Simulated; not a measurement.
# Is ZrAlGe in the AlB2 type a stable metal?

The plan: relax ZrAlGe in the AlB2 type, check its phonons, and, if the lattice is stable, compute its Eliashberg function and ρ(T).

Main program and level: unnamed code; DFT PBE, scalar-relativistic, plane waves, PAW; PAW set soft_1.

Most raw output is cut from this account.

The structure was built from a prototype and need not be the compound's stable phase.

## (1) The starting structure

It takes space group P-6m2 (No. 187, hexagonal). Conventional cell: a = 4.095 Å, b = 4.095 Å, c = 4.300 Å, α = 90.00°, β = 90.00°, γ = 120.00°. Nearest to Zr lie 6 Al at 3.20 Å and 6 Ge at 3.20 Å. Nearest to Al lie 3 Ge at 2.36 Å and 6 Zr at 3.20 Å. Ge has 3 Al at 2.36 Å and 6 Zr at 3.20 Å nearest. Farther neighbours are not listed.

## (2) Relaxing cell and atoms

The structure is brought to rest under this functional.

Contents of input.yaml:

```yaml
crystal:
  lattice:
    - [4.09521, 0.0, 0.0]
    - [-2.0476, 3.54655, 0.0]
    - [0.0, 0.0, 4.29997]
  atoms:
    - { symbol: Zr, position: [0.0, 0.0, 0.0] }
    - { symbol: Al, position: [0.33333333, 0.66666667, 0.5] }
    - { symbol: Ge, position: [0.66666667, 0.33333333, 0.5] }
kpoints:
  mp_grid: { grid: [9, 9, 8] }
hamiltonian:
  xc: pbe
  pseudopotentials: { kind: paw, paw: { folder: soft_1 } }
scf:
  occupations: { method: gaussian, width: 0.1 }
output:
  forces: true
  stress: true
  eigenvalues: true
relax:
  adjacent_minimum: "off"
  f_tol: 0.005
  max_steps: 80
  cell: { stress_tol: 0.05 }
```

Command:

```sh
$ dft run input.yaml --threads 4 --pin off --max-ram 12288MiB --backend cpu --events-out ev --progress --plain --runs-dir out
```

The job ended after 11 s (4 threads of AMD EPYC 7R13 (Zen 3), shared host; peak memory 0.49 GiB).

Relaxation path:

```
step  energy less that of the first step (eV)  largest force component (eV/Å)  pressure (GPa)  volume (Å³)
   1                                   0.0000                          0.0000           -5.62        62.45
   2                                  -0.2842                          0.0000           -3.61        59.59
   3                                  -0.4975                          0.0000           -1.54        57.19
   4                                  -0.6227                          0.0000           -0.10        55.52
   5                                  -0.6384                          0.0000            0.30        54.99
   6                                  -0.6386                          0.0000           -0.10        55.19
   7                                  -0.6387                          0.0000            0.00        55.13
  8*                                  -0.6385                          0.0000            0.00        55.13
```

Relaxation steps marked * repeat the geometry before them on a plane-wave basis chosen anew for their cell, so energy and pressure can jump there.

Forces are held to the 12 operations that the run works with; a distortion that breaks them can't arise in this run.

```
     cell as run  before  after   change
           a (Å)   4.095  4.228   +3.3 %
           b (Å)   4.095  4.228   +3.3 %
           c (Å)   4.300  3.561  -17.2 %
volume (Å³/atom)   20.82  18.38  -11.7 %
```

Final coordinates:

```
Zr Al Ge
1.0
     4.22835    0.00000    0.00000
    -2.11417    3.66186    0.00000
     0.00000    0.00000    3.56058
Zr Al Ge
1 1 1
Cartesian
  0.0000 0.0000 0.0000
  0.0000 2.4412 1.7803
  2.1142 1.2206 1.7803
```

This step gave:

| Quantity | Value |
| --- | --- |
| pressure | 6.14e-4 GPa |
| volume per atom | 18.38 Å³/atom |
| metallic on mesh | yes |
| gap on the k-mesh | 0 eV |

The largest force is now zero by symmetry and the largest stress component 0.020 GPa.

## (3) Relaxing cell and atoms

The cell moved far, so the relaxation is started again from the new cell to confirm it.

input.yaml, the sections that differ from step 2:

```yaml
crystal:
  lattice:
    - [4.2283513643, -2.9806e-06, 0.0]
    - [-2.1141731009, 3.6618611879, 0.0]
    - [0.0, 0.0, 3.5605797623]
  atoms:
    - { symbol: Zr, position: [0.0, 0.0, 0.0] }
    - { symbol: Al, position: [0.3333333333, 0.6666666667, 0.5] }
    - { symbol: Ge, position: [0.6666666667, 0.3333333333, 0.5] }
# kpoints, hamiltonian, scf, output, relax: as in step 2
```

Wall time 2.7 s (4 threads); peak memory 0.47 GiB; 9.7 s of CPU time.

Little changed from the start: no atom moved by 0.005 Å and no cell edge by 0.1 %.

The largest force is now zero by symmetry and the largest stress component 0.020 GPa.

## (4) Tight relaxation

No force is left; the cell is relaxed once more with another smearing and tight thresholds.

Edit input.yaml of step 3 so:

```diff
@@ -15,3 +15,3 @@
 scf:
-  occupations: { method: gaussian, width: 0.1 }
+  occupations: { method: methfessel_paxton, width: 0.2 }
 output:
@@ -22,4 +22,4 @@
   adjacent_minimum: "off"
-  f_tol: 0.005
-  max_steps: 80
-  cell: { stress_tol: 0.05 }
+  f_tol: 0.001
+  max_steps: 60
+  cell: { stress_tol: 0.01 }
```

Elapsed: 4.2 s, on 4 threads; peak memory 0.47 GiB; 15 s of CPU time.

Little changed from the start: no atom moved by 0.005 Å and no cell edge by 0.1 %.

Numbers from this step:

| Property | Result |
| --- | --- |
| pressure | 1.10e-4 GPa |
| volume per atom | 18.37 Å³/atom |

The largest force is now zero by symmetry and the largest stress component 0.0019 GPa, small enough for phonons.

## (5) Lattice stability: q 2×2×2, k 4×4×4

Before any scattering is computed, the phonons show whether the structure is a minimum.

Contents of input.yaml:

```yaml
crystal:
  lattice:
    - [4.2267277113, -2.9794e-06, 0.0]
    - [-2.1133612754, 3.6604550626, 0.0]
    - [0.0, 0.0, 3.5610705524]
  atoms:
    - { symbol: Zr, position: [0.0, 0.0, 0.0] }
    - { symbol: Al, position: [0.3333333333, 0.6666666667, 0.5] }
    - { symbol: Ge, position: [0.6666666667, 0.3333333333, 0.5] }
kpoints:
  mp_grid: { grid: [4, 4, 4] }
hamiltonian:
  xc: pbe
  pseudopotentials: { kind: paw, paw: { folder: soft_1 } }
scf:
  occupations: { method: methfessel_paxton, width: 0.2 }
output:
  eigenvalues: true
phonons:
  method: dfpt
  qmesh: [2, 2, 2]
  temperatures: { t_max: 1000, t_step: 50 }
  qpath:
    path:
      - [[0.0, 0.0, 0.0], [0.5, 0.0, 0.0], [0.33333333, 0.33333333, 0.0], [0.0, 0.0, 0.0], [0.0, 0.0, 0.5], [0.5, 0.0, 0.5], [0.33333333, 0.33333333, 0.5], [0.0, 0.0, 0.5]]
      - [[0.5, 0.0, 0.5], [0.5, 0.0, 0.0]]
      - [[0.33333333, 0.33333333, 0.5], [0.33333333, 0.33333333, 0.0]]
    npoints: 10
```

Wall time 18 s (4 threads); peak memory 0.57 GiB; 65 s of CPU time.

This step gave:

- share of imaginary modes in the plain interpolation between solved wavevectors: 0.032
- highest frequency, solved or plainly interpolated: 390.1 cm⁻¹

Solved on the 2×2×2 mesh alone; all other wavevectors are interpolated. The phonon branches at the labelled points (cm⁻¹):

```
    point  branch 1  branch 2  branch 3  branch 4  branch 5  branch 6  branch 7  branch 8  branch 9
        Γ         0         0         0        89       142       142       232       384       384
  halfway        37        38        76       102       131       156       213       376       383
        M        61        67        74       106       121       185       192       366       381
  halfway        62        75        83       103       117       181       197       358       387
        K        69        81        96        98       105       176       203       352       390
  halfway        39        47        81       105       128       164       207       371       384
        Γ         0         0         0        89       142       142       232       384       384
  halfway        64        64        93       118       135       135       229       376       376
        A        99        99       101       122       122       180       213       366       366
  halfway        51        88       111       117       140       178       210       363       375
        L       -62        75       100       132       150       189       206       356       383
  halfway       -62        55       103       142       149       193       204       351       385
        H       -62        32       104       149       149       199       201       346       387
  halfway        40        76       110       124       143       179       209       360       378
        A        99        99       101       122       122       180       213       366       366
jump to L       -62        75       100       132       150       189       206       356       383
  halfway       -27        76       102       102       142       190       195       361       382
        M        61        67        74       106       121       185       192       366       381
jump to H       -62        32       104       149       149       199       201       346       387
  halfway        26        46       101       126       132       190       202       349       389
        K        69        81        96        98       105       176       203       352       390
```

Lowest modes at the softest wavevector of the mesh. Modes at q = (0.500, 0.500, 0.500), with each element's share of the kinetic energy (negative means imaginary):

```
mode  frequency (cm⁻¹)  Zr %  Al %  Ge %
   1             -62.3    79    15     6
   2              74.8   100     0     0
   3             100.2     0    22    78
   4             132.2     1    14    86
   5             149.7    95     1     4
   6             188.6     3     5    92
```

Displacements in mode 1 (-62.3 cm⁻¹), the largest set to 1, in the home cell:
```
Zr1  1.00 -0.58  0.00
Al2  0.00  0.00 -0.93
Ge3  0.00  0.00  0.36
```

Displacements in mode 3 (100.2 cm⁻¹), the largest set to 1, in the home cell:
```
Zr1  0.00  0.00  0.00
Al2  0.50  0.86  0.00
Ge3 -0.58 -1.00  0.00
```

Among the solved wavevectors the lowest mode, translations apart, is -62.3 cm⁻¹, imaginary.

## (6) Phonons: q 3×3×2, k 6×6×6

An imaginary mode on so few k-points may come from the sampling, so the phonons are repeated with another q and k mesh.

Edit input.yaml of step 5 so:

```diff
@@ -10,3 +10,3 @@
 kpoints:
-  mp_grid: { grid: [4, 4, 4] }
+  mp_grid: { grid: [6, 6, 6] }
 hamiltonian:
@@ -20,3 +20,3 @@
   method: dfpt
-  qmesh: [2, 2, 2]
+  qmesh: [3, 3, 2]
   temperatures: { t_max: 1000, t_step: 50 }
```

The job ended after 86 s (4 threads; peak memory 0.76 GiB; 5.4 min of CPU time).

This step gave:

```
share of imaginary modes in the plain interpolation between solved wavevectors : 0.0527
highest frequency, solved or plainly interpolated                              : 389.6 cm⁻¹
```

Solved on the 3×3×2 mesh alone; all other wavevectors are interpolated. Phonon branches along the path, in cm⁻¹:

```
    point  branch 1  branch 2  branch 3  branch 4  branch 5  branch 6  branch 7  branch 8  branch 9
        Γ         0         0         0        71       142       142       197       374       374
  halfway        23        45        72        92       131       158       185       366       376
        M        61        64        66       104       114       171       187       362       379
  halfway        52        68        78        96       114       166       196       356       385
        K        40        78        81        90       119       158       204       352       390
  halfway        23        57        74        94       126       167       182       363       378
        Γ         0         0         0        71       142       142       197       374       374
  halfway         7         7        81       108       127       127       199       370       370
        A       -48       -48        93       120       120       158       195       365       365
  halfway       -14        44       101       107       133       167       183       365       373
        L       -40        71        98       118       141       188       191       357       378
  halfway       -62        65        98       133       141       194       195       353       380
        H       -74        60        99       142       142       200       201       349       380
  halfway       -36        55       105       108       135       171       184       363       375
        A       -48       -48        93       120       120       158       195       365       365
jump to L       -40        71        98       118       141       188       191       357       378
  halfway        28        67        93       101       132       180       189       359       379
        M        61        64        66       104       114       171       187       362       379
jump to H       -74        60        99       142       142       200       201       349       380
  halfway       -52        62        91       123       131       182       203       351       385
        K        40        78        81        90       119       158       204       352       390
```

Lowest modes at the softest wavevector of the mesh. The modes at q = (0.333, 0.333, 0.500) (shares of kinetic energy by element, %) (negative means imaginary):

```
mode  frequency (cm⁻¹)  Zr %  Al %  Ge %
   1             -73.5    72    28     0
   2              60.3    76     0    24
   3              99.0     0    21    79
   4             142.2    98     2     0
   5             142.5    24     0    76
   6             199.9     0     0   100
```

Displacements in mode 1 (-73.5 cm⁻¹), the largest set to 1, in the home cell (x, y, z of the real part, then of the imaginary part):
```
Zr1  0.00  0.62  0.00 -0.62  0.00  0.00
Al2  0.00  0.00  1.00  0.00  0.00  0.00
Ge3  0.00  0.00  0.00  0.00  0.00  0.00
```

Displacements in mode 6 (199.9 cm⁻¹), the largest set to 1, in the home cell (x, y, z of the real part, then of the imaginary part):
```
Zr1  0.00  0.00  0.00  0.00  0.00  0.00
Al2  0.00  0.00  0.00  0.00  0.00  0.00
Ge3 -0.87 -0.50  0.00 -0.50  0.87  0.00
```

The modes has structure finer than the step of the table below, so its rows give means over 20 cm⁻¹, whole bins alone (the curve runs from -83.2 to 411 cm⁻¹). Peaks (cm⁻¹: height): Al 100.3: 0.0111, 184.3: 0.0339, 361.6: 0.0541, 377.1: 0.0579; Ge 100.3: 0.0417, 187.4: 0.0323, 377.1: 0.0160; Zr -24.1: 0.00922, 63.0: 0.0388, 137.6: 0.0273, 187.4: 0.0142.

Phonopy on the run's constants, 15x15x15 mesh, Gaussian sigma 3.5 cm⁻¹. Table of modes by wavenumber; means over each step; values in 1/cm⁻¹/cell:

```
wavenumber (cm⁻¹)       Al       Ge       Zr
              -60  0.00129   1.9e-5  0.00376
              -40  0.00182   1.3e-4  0.00731
              -20  0.00120   2.0e-4  0.00675
                0   4.2e-4   4.8e-4  0.00253
               20  0.00178  0.00274   0.0114
               40  0.00186  0.00337   0.0161
               60  0.00167  0.00769   0.0288
               80  0.00261   0.0125  0.00816
              100  0.00867   0.0334  0.00952
              120  0.00497   0.0238   0.0210
              140  0.00195  0.00977   0.0181
              160  0.00505  0.00750  0.00295
              180   0.0250   0.0189  0.00899
              200  0.00767   0.0138  0.00364
              220   2.3e-6   4.3e-5   1.7e-6
              240        0        0        0
              260        0        0        0
              280        0        0        0
              300        0        0        0
              320        0        0        0
              340  0.00248   6.7e-5   1.4e-5
              360   0.0427  0.00495   2.5e-4
              380   0.0380   0.0104   2.6e-4
              400   7.1e-4   2.1e-4   3.5e-6
```

No LO-TO term; unit eigenvectors of the mass-weighted matrix. Modes at Γ, with each element's share of the kinetic energy:

```
mode  frequency (cm⁻¹)  symmetry  Zr %  Al %  Ge %
   1               0.0   unnamed    48    14    38
   2               0.0   unnamed    48    14    38
   3               0.0   unnamed    48    14    38
   4              71.4      A2''     9    39    52
   5             141.8        E'    52     9    39
   6             141.8        E'    52     9    39
   7             196.9      A2''    43    46    10
   8             373.8        E'     0    77    23
   9             373.8        E'     0    77    23
```

Displacements in mode 4 (71.4 cm⁻¹), the largest set to 1:
```
Zr1  0.00  0.00 -0.26
Al2  0.00  0.00 -1.00
Ge3  0.00  0.00  0.70
```

Displacements in mode 9 (373.8 cm⁻¹), the largest set to 1:
```
Zr1 -0.03  0.00  0.00
Al2  1.00  0.00  0.00
Ge3 -0.33  0.00  0.00
```

Among the solved wavevectors the lowest mode, translations apart, is -73.5 cm⁻¹, imaginary.

## (7) Coupling and resistivity: q 3×3×2, k 6×6×6, scattering 8×8×12

Phonons, couplings and the Boltzmann equation in one run.

Edit input.yaml of step 6 so:

```diff
@@ -28 +28,4 @@
     npoints: 10
+  electrical_resistivity:
+    mesh: [8, 8, 12]
+    temperatures: [20.0, 50.0, 77.0, 100.0, 150.0, 200.0, 300.0, 400.0, 600.0, 800.0]
```

Wall time 1.7 min (4 threads); peak memory 0.77 GiB.

The run ended with an error.

The program's message: “electrical resistivity: the mode of lowest frequency at the wavevector [0.2500, 0.3750, -0.5000] is imaginary, -70.65 cm⁻¹ (written negative): the force constants describe an unstable lattice; relax t …”

The run stops because a mode is imaginary on the scattering mesh, where no scattering rate is defined; denser k meshes, other smearings and, between solved wavevectors, finer q meshes show whether the instability is real.

## (8) Outcome

```yaml
phonon_run_of_the_rows_without_a_label_of_their_own: PBE, q 3×3×2, k 6×6×6
softest_mode_on_the_q_mesh: -73.5 cm⁻¹ at q = (0.333, 0.333, 0.5)
highest_frequency_solved_or_plainly_interpolated: 390 cm⁻¹
```

The lattice is dynamically unstable at this level: a mode at q = (0.333, 0.333, 0.5) is imaginary, 73.5i cm⁻¹, so no harmonic coupling constant or resistivity is defined for this structure. These meshes are coarse, and single modes of a metal can move by tens of cm⁻¹ with the k mesh. The coarser mesh found an imaginary mode at another wavevector, which this mesh lacks. The phonon runs are not spin-polarised. The structure was built by hand as an ordered model, and its stability against other phases was not tested.

[Logs are printed without paths, hosts, clocks, repeated set-up lines and the standing remarks that a program may print on its own settings, such as how far it seeks lower states.]

[Hosts, paths, dates, database ids (printed as entryN), source tags and the programs' standing remarks are cut or masked in the printed files.]
